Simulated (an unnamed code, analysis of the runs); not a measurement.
# linear Sc chain: one bond drawn out, part 2 of 2

Wanted: the passage from contact to tunnelling in a linear Sc chain.

unnamed code; DFT PBE, plane waves, PAW; relaxation of a chain's period (the session's first sound run).

So far, conductance of the junction (G₀): step 4 (the open system, stretch of the bond -0.2 Å) 2.48; step 5 (stretch of the bond 0.3 Å) 2.35; step 7 (stretch of the bond 0.7 Å) 1.65; step 8 (stretch of the bond 1.2 Å) 1.12.

## (9) The open system, stretch of the bond 1.8 Å

The bond is now opened by 1.8 Å, the other bonds kept.

The cell differs from the one that the last finished run ended in (c 36.508 → 37.108 Å).

input.yaml reads:

```yaml
crystal:
  lattice:
    - [7.5, 0.0, 0.0]
    - [0.0, 7.5, 0.0]
    - [0.0, 0.0, 37.107558315]
  atoms:
    - { symbol: Sc, position: [0.5, 0.5, 0.0], spin: 1.06 }
    - { symbol: Sc, position: [0.5, 0.5, 0.07929103], spin: 1.06 }
    - { symbol: Sc, position: [0.5, 0.5, 0.15858206], spin: 1.06 }
    - { symbol: Sc, position: [0.5, 0.5, 0.237873091], spin: 1.06 }
    - { symbol: Sc, position: [0.5, 0.5, 0.317164121], spin: 1.06 }
    - { symbol: Sc, position: [0.5, 0.5, 0.396455151], spin: 1.06 }
    - { symbol: Sc, position: [0.5, 0.5, 0.524253819], spin: 1.06 }
    - { symbol: Sc, position: [0.5, 0.5, 0.603544849], spin: 1.06 }
    - { symbol: Sc, position: [0.5, 0.5, 0.682835879], spin: 1.06 }
    - { symbol: Sc, position: [0.5, 0.5, 0.762126909], spin: 1.06 }
    - { symbol: Sc, position: [0.5, 0.5, 0.84141794], spin: 1.06 }
    - { symbol: Sc, position: [0.5, 0.5, 0.92070897], spin: 1.06 }
magnetization:
  spin_polarized: true
kpoints:
  mp_grid: { grid: [1, 1, 4] }
scf:
  occupations: { method: fermi_dirac, width: 0.05 }
hamiltonian:
  xc: pbe
output:
  transmission:
    e_range: [-2, 2]
    de: 0.035
    kmesh: [1, 1]
    reduced_basis: true
    leads: [[11, 0]]
  dos: { projected: true, e_range: [-4, 3] }
  write_potential: true
  write_density: true
  volumetric_format: npy
  elf: true
```

Command:

```sh
$ dft run input.yaml --threads 4 --pin off --max-ram 8192MiB --backend cpu --events-out ev --progress --plain --runs-dir out
```

The job ended after 2.4 min (4 threads of Arm Neoverse V1, shared host; peak memory 4.2 GiB).

Transmission against energy, zero at the Fermi level:

```csv
energy (eV),spin up,spin down
-2.000,0.143,0.00462
-1.790,0.178,0.0754
-1.615,0.218,0.205
-1.405,0.267,0.359
-1.195,0.323,0.679
-0.985,0.404,0.882
-0.810,0.497,0.896
-0.600,0.607,0.914
-0.390,0.664,0.910
-0.215,0.674,0.815
-0.005,0.705,0.631
0.205,0.922,0.560
0.415,0.925,0.717
0.590,1.00,0.977
0.695,1.02,1.77
0.765,1.01,2.23
0.800,1.01,1.50
1.010,0.990,1.38
1.080,0.459,1.76
1.185,0.935,1.25
1.325,0.206,1.17
1.395,0.0242,1.04
1.605,0,0.960
1.815,0,0.703
```

The conductance is 0.683 G₀, with 4 spin-up and 1 spin-down channels open in the lead. The conductance is 0.61 times that of the last run that gave one. The lead's Hamiltonian steps by 48.1 meV, which the program calls too much for a lead. The largest term of the program's error estimate is 7 %.

## (10) Landauer integrals

This step: Landauer integrals over the computed T(E), interpolated linearly between its energies (analysis of the runs above).

Numbers from this step:

| Property | Result |
| --- | --- |
| conductance at 300 K, interpolated from T(E) | 0.6837 G₀ |
| thermopower at 300 K | -0.8123 μV/K |
| Lorenz number over L0 | 1.019 |
| spin polarisation of the transmission | 6.472 % |

T(E) held rigid; rough near sharp steps of T(E). The conductance at 300 K by shift of the leads' level:

shift of the leads' level (eV), conductance at 300 K (G₀) and a bar from the least value:
```
    -1.65       0.19 
    -1.55       0.24 #
    -1.45       0.29 ##
    -1.40       0.32 ###
    -1.30       0.40 #####
    -1.20       0.49 ########
    -1.10       0.58 ##########
    -1.05       0.61 ###########
    -0.95       0.65 ############
    -0.85       0.68 #############
    -0.75       0.71 #############
    -0.65       0.74 ##############
    -0.60       0.76 ###############
    -0.50       0.78 ###############
    -0.40       0.79 ###############
    -0.30       0.77 ###############
    -0.20       0.74 ##############
    -0.15       0.72 ##############
    -0.05       0.69 #############
     0.05       0.69 #############
     0.15       0.70 #############
     0.20       0.72 ##############
     0.30       0.73 ##############
     0.40       0.80 ################
     0.50       0.91 ###################
     0.60       1.01 #####################
     0.65       1.11 ########################
     0.75       1.35 ##############################
     0.85       1.21 ##########################
     0.95       1.15 #########################
     1.05       1.17 #########################
     1.10       1.09 #######################
     1.20       0.85 #################
     1.30       0.65 ############
     1.40       0.56 ##########
     1.45       0.53 #########
     1.55       0.49 ########
     1.65       0.37 #####
```

T(E) held rigid; rough near sharp steps of T(E). The thermopower at 300 K by shift of the leads' level:

```csv
shift of the leads' level (eV),thermopower at 300 K (μV/K)
-1.6,-15.8
-1.4,-15.3
-1.2,-13.9
-1.0,-5.00
-0.8,-3.05
-0.6,-3.00
-0.4,0.857
-0.2,3.45
0.0,-0.812
0.2,-1.96
0.4,-9.49
0.6,-10.4
0.8,9.35
1.0,-1.70
1.2,30.1
1.4,13.6
1.6,19.5
```

The two levels move by half the bias each and T(E) is held rigid. The current from the zero-bias T(E) by bias:

```csv
bias (V),current from the zero-bias T(E) (μA)
0.000,0
0.100,5.31
0.200,10.7
0.300,16.2
0.400,21.7
0.500,27.4
0.600,33.2
0.700,39.0
0.800,45.1
0.900,51.3
1.000,57.8
1.100,64.5
1.200,71.2
1.300,78.2
1.400,85.7
1.500,93.5
1.600,101
1.700,109
1.800,116
1.900,123
2.000,130
```

The thermopower is -0.812 μV/K. The Lorenz ratio is 1.02, where the Wiedemann-Franz law gives 1. Moving the level by up to 0.1 eV either way gives -1.6 to 3.5 μV/K.

## (11) Transmission, stretch of the bond 2.5 Å

This step: DFT PBE, plane waves, PAW; transmission of a junction in a chain (unnamed code).

The bond is now opened by 2.5 Å, the other bonds kept.

The cell differs from the one that the last finished run ended in (c 37.108 → 37.808 Å).

input.yaml reads:

```yaml
crystal:
  lattice:
    - [7.5, 0.0, 0.0]
    - [0.0, 7.5, 0.0]
    - [0.0, 0.0, 37.807558315]
  atoms:
    - { symbol: Sc, position: [0.5, 0.5, 0.0], spin: 1.06 }
    - { symbol: Sc, position: [0.5, 0.5, 0.077822971], spin: 1.06 }
    - { symbol: Sc, position: [0.5, 0.5, 0.155645943], spin: 1.06 }
    - { symbol: Sc, position: [0.5, 0.5, 0.233468914], spin: 1.06 }
    - { symbol: Sc, position: [0.5, 0.5, 0.311291885], spin: 1.06 }
    - { symbol: Sc, position: [0.5, 0.5, 0.389114857], spin: 1.06 }
    - { symbol: Sc, position: [0.5, 0.5, 0.533062172], spin: 1.06 }
    - { symbol: Sc, position: [0.5, 0.5, 0.610885143], spin: 1.06 }
    - { symbol: Sc, position: [0.5, 0.5, 0.688708115], spin: 1.06 }
    - { symbol: Sc, position: [0.5, 0.5, 0.766531086], spin: 1.06 }
    - { symbol: Sc, position: [0.5, 0.5, 0.844354057], spin: 1.06 }
    - { symbol: Sc, position: [0.5, 0.5, 0.922177029], spin: 1.06 }
magnetization:
  spin_polarized: true
kpoints:
  mp_grid: { grid: [1, 1, 4] }
scf:
  occupations: { method: fermi_dirac, width: 0.05 }
hamiltonian:
  xc: pbe
output:
  transmission:
    e_range: [-2, 2]
    de: 0.035
    kmesh: [1, 1]
    reduced_basis: true
    leads: [[11, 0]]
  dos: { projected: true, e_range: [-4, 3] }
  write_potential: true
  write_density: true
  volumetric_format: npy
```

Run time: 3.1 min. Hardware: 4 threads; peak memory 4.3 GiB; 12 min of CPU time.

Transmission against energy, zero at the Fermi level:

```csv
energy (eV),spin up,spin down
-2.000,0.0353,0.00117
-1.790,0.0458,0.0173
-1.615,0.0590,0.0567
-1.405,0.0764,0.100
-1.195,0.0980,0.246
-0.985,0.139,0.473
-0.810,0.197,0.525
-0.600,0.279,0.582
-0.390,0.319,0.577
-0.215,0.318,0.428
-0.005,0.338,0.277
0.205,0.433,0.257
0.415,0.540,0.385
0.590,0.675,0.651
0.800,0.818,0.931
0.940,0.848,0.956
1.010,0.833,1.01
1.080,0.437,1.15
1.185,0.494,0.964
1.325,0.261,0.977
1.395,0.0509,0.937
1.605,0,0.707
1.815,0,0.626
1.920,0.0210,0.997
```

The conductance is 0.312 G₀, with 4 spin-up and 1 spin-down channels open in the lead. The conductance is 0.46 times that of the last run that gave one. The lead's Hamiltonian steps by 55.0 meV, which the program calls too much for a lead. The largest term of the program's error estimate is 9 %.

## (12) Transmission, stretch of the bond 3.3 Å

The bond is now opened by 3.3 Å, the other bonds kept.

The cell differs from the one that the last finished run ended in (c 37.808 → 38.608 Å).

input.yaml, the sections that differ from step 11:

```yaml
crystal:
  lattice:
    - [7.5, 0.0, 0.0]
    - [0.0, 7.5, 0.0]
    - [0.0, 0.0, 38.607558315]
  atoms:
    - { symbol: Sc, position: [0.5, 0.5, 0.0], spin: 1.06 }
    - { symbol: Sc, position: [0.5, 0.5, 0.076210376], spin: 1.06 }
    - { symbol: Sc, position: [0.5, 0.5, 0.152420752], spin: 1.06 }
    - { symbol: Sc, position: [0.5, 0.5, 0.228631127], spin: 1.06 }
    - { symbol: Sc, position: [0.5, 0.5, 0.304841503], spin: 1.06 }
    - { symbol: Sc, position: [0.5, 0.5, 0.381051879], spin: 1.06 }
    - { symbol: Sc, position: [0.5, 0.5, 0.542737745], spin: 1.06 }
    - { symbol: Sc, position: [0.5, 0.5, 0.618948121], spin: 1.06 }
    - { symbol: Sc, position: [0.5, 0.5, 0.695158497], spin: 1.06 }
    - { symbol: Sc, position: [0.5, 0.5, 0.771368873], spin: 1.06 }
    - { symbol: Sc, position: [0.5, 0.5, 0.847579248], spin: 1.06 }
    - { symbol: Sc, position: [0.5, 0.5, 0.923789624], spin: 1.06 }
# magnetization, kpoints, scf, hamiltonian, output: as in step 11
```

Run time: 3.8 min. Hardware: 4 threads; peak memory 4.4 GiB.

The conductance is 0.103 G₀, with 4 spin-up and 1 spin-down channels open in the lead. The conductance is 0.33 times that of the last run that gave one. The lead's Hamiltonian steps by 58.4 meV, which the program calls too much for a lead. The largest term of the program's error estimate is 9 %.

## (13) Transmission, stretch of the bond 4.2 Å

The bond is now opened by 4.2 Å, the other bonds kept.

The cell differs from the one that the last finished run ended in (c 38.608 → 39.508 Å).

input.yaml, the sections that differ from step 12:

```yaml
crystal:
  lattice:
    - [7.5, 0.0, 0.0]
    - [0.0, 7.5, 0.0]
    - [0.0, 0.0, 39.507558315]
  atoms:
    - { symbol: Sc, position: [0.5, 0.5, 0.0], spin: 1.06 }
    - { symbol: Sc, position: [0.5, 0.5, 0.074474269], spin: 1.06 }
    - { symbol: Sc, position: [0.5, 0.5, 0.148948538], spin: 1.06 }
    - { symbol: Sc, position: [0.5, 0.5, 0.223422807], spin: 1.06 }
    - { symbol: Sc, position: [0.5, 0.5, 0.297897076], spin: 1.06 }
    - { symbol: Sc, position: [0.5, 0.5, 0.372371345], spin: 1.06 }
    - { symbol: Sc, position: [0.5, 0.5, 0.553154386], spin: 1.06 }
    - { symbol: Sc, position: [0.5, 0.5, 0.627628655], spin: 1.06 }
    - { symbol: Sc, position: [0.5, 0.5, 0.702102924], spin: 1.06 }
    - { symbol: Sc, position: [0.5, 0.5, 0.776577193], spin: 1.06 }
    - { symbol: Sc, position: [0.5, 0.5, 0.851051462], spin: 1.06 }
    - { symbol: Sc, position: [0.5, 0.5, 0.925525731], spin: 1.06 }
# magnetization, kpoints, scf, hamiltonian, output: as in step 12
```

The job ended after 3.6 min (4 threads; peak memory 4.5 GiB; 13 min of CPU time).

Transmission against energy, zero at the Fermi level:

```csv
energy (eV),spin up,spin down
-2.00,9.5e-4,3.7e-5
-1.90,0.00111,1.9e-4
-1.79,0.00134,5.2e-4
-1.69,0.00164,0.00136
-1.58,0.00200,0.00237
-1.48,0.00239,0.00308
-1.37,0.00281,0.00431
-1.23,0.00353,0.00892
-1.12,0.00435,0.0165
-1.02,0.00560,0.0265
-0.92,0.00750,0.0333
-0.81,0.0103,0.0374
-0.70,0.0139,0.0425
-0.60,0.0179,0.0495
-0.49,0.0215,0.0544
-0.39,0.0238,0.0510
-0.28,0.0247,0.0404
-0.18,0.0253,0.0301
-0.07,0.0268,0.0237
-0.01,0.0289,0.0216
0.07,0.0323,0.0209
0.17,0.0391,0.0225
0.28,0.0488,0.0262
0.38,0.0615,0.0343
0.48,0.0779,0.0619
0.59,0.101,0.0971
0.69,0.133,0.138
0.80,0.167,0.170
0.91,0.195,0.210
0.97,0.207,0.233
1.01,0.206,0.244
1.11,0.0220,0.271
1.22,0.0145,0.294
1.32,0.926,0.330
1.36,0.838,0.339
1.47,0,0.340
1.57,0,0.256
1.68,0,0.0802
1.78,0,0.190
1.89,4.7e-4,0.709
1.99,0.00394,0.676
```

The conductance is 0.0256 G₀, with 4 spin-up and 1 spin-down channels open in the lead. The conductance is 0.25 times that of the last run that gave one. The lead's Hamiltonian steps by 59.5 meV, which the program calls too much for a lead. The largest term of the program's error estimate is 8 %.

## (14) The series together

Times are for 4 threads of Arm Neoverse V1, shared host. Results by setting:

```csv
no.,stretch of the bond (Å),conductance at 300 K (G₀),time,memory (GiB)
1,-0.2,2.479,1.9 min,4.0
2,0.3,2.354,2.1 min,4.1
3,0.7,1.650,2.3 min,4.1
4,1.2,1.122,2.2 min,4.2
5,1.8,0.6829,2.4 min,4.2
6,2.5,0.3120,3.1 min,4.3
7,3.3,0.1027,3.8 min,4.4
8,4.2,0.02563,3.6 min,4.5
```

The runs together, line spin up. Transmission, spin up against energy, zero at the Fermi level:

```csv
energy (eV),-0.2,0.3,1.2,1.8,3.3,4.2
-2.000,0.995,0.974,0.426,0.143,0.00669,9.5e-4
-1.790,0.996,0.980,0.493,0.178,0.00901,0.00134
-1.615,0.997,0.985,0.554,0.218,0.0121,0.00187
-1.405,0.998,0.988,0.618,0.267,0.0163,0.00266
-1.195,0.998,0.990,0.677,0.323,0.0220,0.00377
-0.985,0.998,0.992,0.739,0.404,0.0335,0.00615
-0.810,2.25,1.87,0.821,0.497,0.0525,0.0103
-0.600,2.76,2.55,0.980,0.607,0.0839,0.0179
-0.390,3.44,3.15,1.10,0.664,0.103,0.0238
-0.215,3.56,3.26,1.14,0.674,0.104,0.0251
-0.005,3.56,3.27,1.17,0.705,0.115,0.0289
0.205,5.52,5.12,1.81,0.922,0.156,0.0421
0.415,5.48,4.92,1.42,0.925,0.225,0.0665
0.555,5.57,4.85,1.40,0.991,0.294,0.0923
0.590,5.57,4.72,1.37,1.00,0.316,0.101
0.695,5.34,4.06,1.25,1.02,0.391,0.133
0.800,3.20,2.36,1.12,1.01,0.459,0.167
1.010,1.82,1.61,1.04,0.990,0.509,0.206
1.185,0.933,0.939,0.983,0.935,0.102,0.0175
1.290,1.30,1.04,0.213,0.176,0.395,0.876
1.395,0.319,0.0843,0.00591,0.0242,0.104,0.370
1.605,0,0,0,0,0,0
1.815,0,0,0,0,0,0
```

## (15) The trend

This step: exponential fit of the tunnelling conductance (analysis of the runs above).

A straight line through the logarithm tests for exponential decay.

Conductance of the junction against stretch of one bond:

```csv
stretch of one bond (Å),conductance of the junction (G₀)
1.800,0.683
2.500,0.312
3.300,0.103
4.200,0.0256
```

Least-squares line through the logarithm of the conductance of the junction (ln values against stretch of one bond). The fit:

```csv
slope,intercept,r.m.s. residual,points
-1.375,2.185,0.08263,4
```

By hand, from the two widest gaps: β = ln(0.103 / 0.0256) / 0.9 Å = 1.54 per Å. With G ∝ exp(−2κd), κ = 0.771 Å⁻¹, and a flat barrier of ħ²κ²/2m = 3.81 eV·Å² × κ² = 2.26 eV would give it.

## (16) A repeat with changed settings

This step: DFT PBE, plane waves, PAW; transmission of a junction in a chain; changed: output.transmission.e_range = [0, 2], output.transmission.de = 0.05 (unnamed code).

The atoms of the transmission run (1.2 Å) are kept and the input is varied, to see whether the result depends on it.

input.yaml reads:

```yaml
crystal:
  lattice:
    - [7.5, 0.0, 0.0]
    - [0.0, 7.5, 0.0]
    - [0.0, 0.0, 36.507558315]
  atoms:
    - { symbol: Sc, position: [0.5, 0.5, 0.0], spin: 1.06 }
    - { symbol: Sc, position: [0.5, 0.5, 0.080594175], spin: 1.06 }
    - { symbol: Sc, position: [0.5, 0.5, 0.161188349], spin: 1.06 }
    - { symbol: Sc, position: [0.5, 0.5, 0.241782524], spin: 1.06 }
    - { symbol: Sc, position: [0.5, 0.5, 0.322376698], spin: 1.06 }
    - { symbol: Sc, position: [0.5, 0.5, 0.402970873], spin: 1.06 }
    - { symbol: Sc, position: [0.5, 0.5, 0.516434953], spin: 1.06 }
    - { symbol: Sc, position: [0.5, 0.5, 0.597029127], spin: 1.06 }
    - { symbol: Sc, position: [0.5, 0.5, 0.677623302], spin: 1.06 }
    - { symbol: Sc, position: [0.5, 0.5, 0.758217476], spin: 1.06 }
    - { symbol: Sc, position: [0.5, 0.5, 0.838811651], spin: 1.06 }
    - { symbol: Sc, position: [0.5, 0.5, 0.919405825], spin: 1.06 }
magnetization:
  spin_polarized: true
kpoints:
  mp_grid: { grid: [1, 1, 4] }
scf:
  occupations: { method: fermi_dirac, width: 0.05 }
hamiltonian:
  xc: pbe
output:
  transmission:
    e_range: [0, 2]
    de: 0.05
    kmesh: [1, 1]
    reduced_basis: true
    leads: [[11, 0]]
  dos: { projected: true, e_range: [-4, 3] }
  write_potential: true
  write_density: true
  volumetric_format: npy
```

Wall time 2.4 min (4 threads); peak memory 4.2 GiB.

This step gave:

* energy at zero smearing: -25594.9219 eV
* total moment: 20.56 μB
* absolute moment: 20.56 μB
* transmission at the energy nearest the Fermi level, spin up: 1.183
* transmission at the energy nearest the Fermi level, spin down: 0.9351
* channels at the energy nearest the Fermi level, spin up: 5
* step of the lead's Hamiltonian: 40.3 meV

The transmission by energy, zero at the Fermi level:

```csv
energy (eV),spin up,spin down
0.000,1.18,0.935
0.050,1.59,0.915
0.150,1.50,0.881
0.200,1.85,0.869
0.300,1.49,0.859
0.350,1.40,0.913
0.400,1.41,1.01
0.500,1.41,1.19
0.550,1.40,1.28
0.600,1.36,1.38
0.700,1.24,2.47
0.750,1.15,2.45
0.850,1.09,2.62
0.900,1.07,2.11
0.950,1.06,1.99
1.050,1.02,2.66
1.100,0.589,2.88
1.150,0.699,2.48
1.200,0.839,1.83
1.250,0.0364,1.51
1.300,0.224,1.49
1.400,0,1.11
1.450,0,1.09
1.500,0,1.08
1.600,0,1.06
1.650,0,0.984
1.700,0,0.826
1.800,0,0.807
1.850,0.00514,0.837
1.950,0.250,0.974
2.000,0.421,0.991
```

It took 2.4 min against 2.2 min for the run it varies; the program gives no conductance for this window, step and temperature, so that result is lost.

Side by side:

```csv
quantity,this run,the run it varies,difference
"transmission at the energy nearest the Fermi level, spin up",1.1834,1.1745,0.00894
"transmission at the energy nearest the Fermi level, spin down",0.93506,0.93706,-0.00200
```

## (17) A varied input

This step: DFT PBE, plane waves, PAW; transmission of a junction in a chain; changed: scf.mixing = {"algorithm": "broyden", "beta": 1.5, "ndim": 1, "preconditioner": "none"}, scf.max_iter = 50 (unnamed code).

The input of the transmission run (1.2 Å) is made doubtful on purpose.

input.yaml, as its differences from that of step 16:

```diff
@@ -24,2 +24,4 @@
   occupations: { method: fermi_dirac, width: 0.05 }
+  mixing: { algorithm: broyden, beta: 1.5, ndim: 1, preconditioner: none }
+  max_iter: 50
 hamiltonian:
@@ -28,4 +30,4 @@
   transmission:
-    e_range: [0, 2]
-    de: 0.05
+    e_range: [-2, 2]
+    de: 0.035
     kmesh: [1, 1]
```

The job ended after 0.03 s (4 threads; peak memory 0.031 GiB).

The input was rejected at the start.

The program's message: “Error: invalid value for `scf.mixing.beta`: must be finite and in (0, 1]; got 1.5”

The change that led to it: scf.mixing.

## (18) Results

- conductance, bond stretched by -0.2 Å: 2.48 G₀
- conductance, bond stretched by 0.3 Å: 2.35 G₀
- conductance, bond stretched by 0.7 Å: 1.65 G₀
- conductance, bond stretched by 1.2 Å: 1.12 G₀
- conductance, bond stretched by 1.8 Å: 0.683 G₀
- conductance, bond stretched by 2.5 Å: 0.312 G₀
- conductance, bond stretched by 3.3 Å: 0.103 G₀
- conductance, bond stretched by 4.2 Å: 0.0256 G₀
- mean slope of −ln G over the 4 widest gaps: 1.38 per Å, one decade in 1.67 Å

What this shows: The conductance falls from 2.48 G₀ to 0.0256 G₀ as the bond goes from -0.2 to 4.2 Å of stretch. The fit over the 4 widest gaps begins near contact or bends, so its slope of 1.38 per Å is a mean and no vacuum decay constant. The other bonds were kept at the relaxed length, so the jump to contact of a real chain is absent. Transport is coherent and elastic here: the atoms are frozen, so scattering by vibrations plays no part. No search over magnetic orders was made; another may lie lower. In 7 runs the program finds the step of the lead's Hamiltonian too large, so longer leads may change the transmission. For the perfect chain only parallel moments were started; its antiparallel and spiral orders were not tested. Conductances of a perfect chain off the multiples of half a G0 come from band edges within the thermal window; the square box also splits pairs of bands that an isolated chain keeps degenerate, which moves such edges. The lead's cell of one atom keeps the chain straight and evenly spaced; a zigzag or dimerised form may lie lower.

[Logs are printed without paths, hosts, clocks, repeated set-up lines and the standing remarks that a program may print on its own settings, such as how far it seeks lower states.]

[Hosts, paths, dates, database ids (printed as entryN), source tags and the programs' standing remarks are cut or masked in the printed files.]
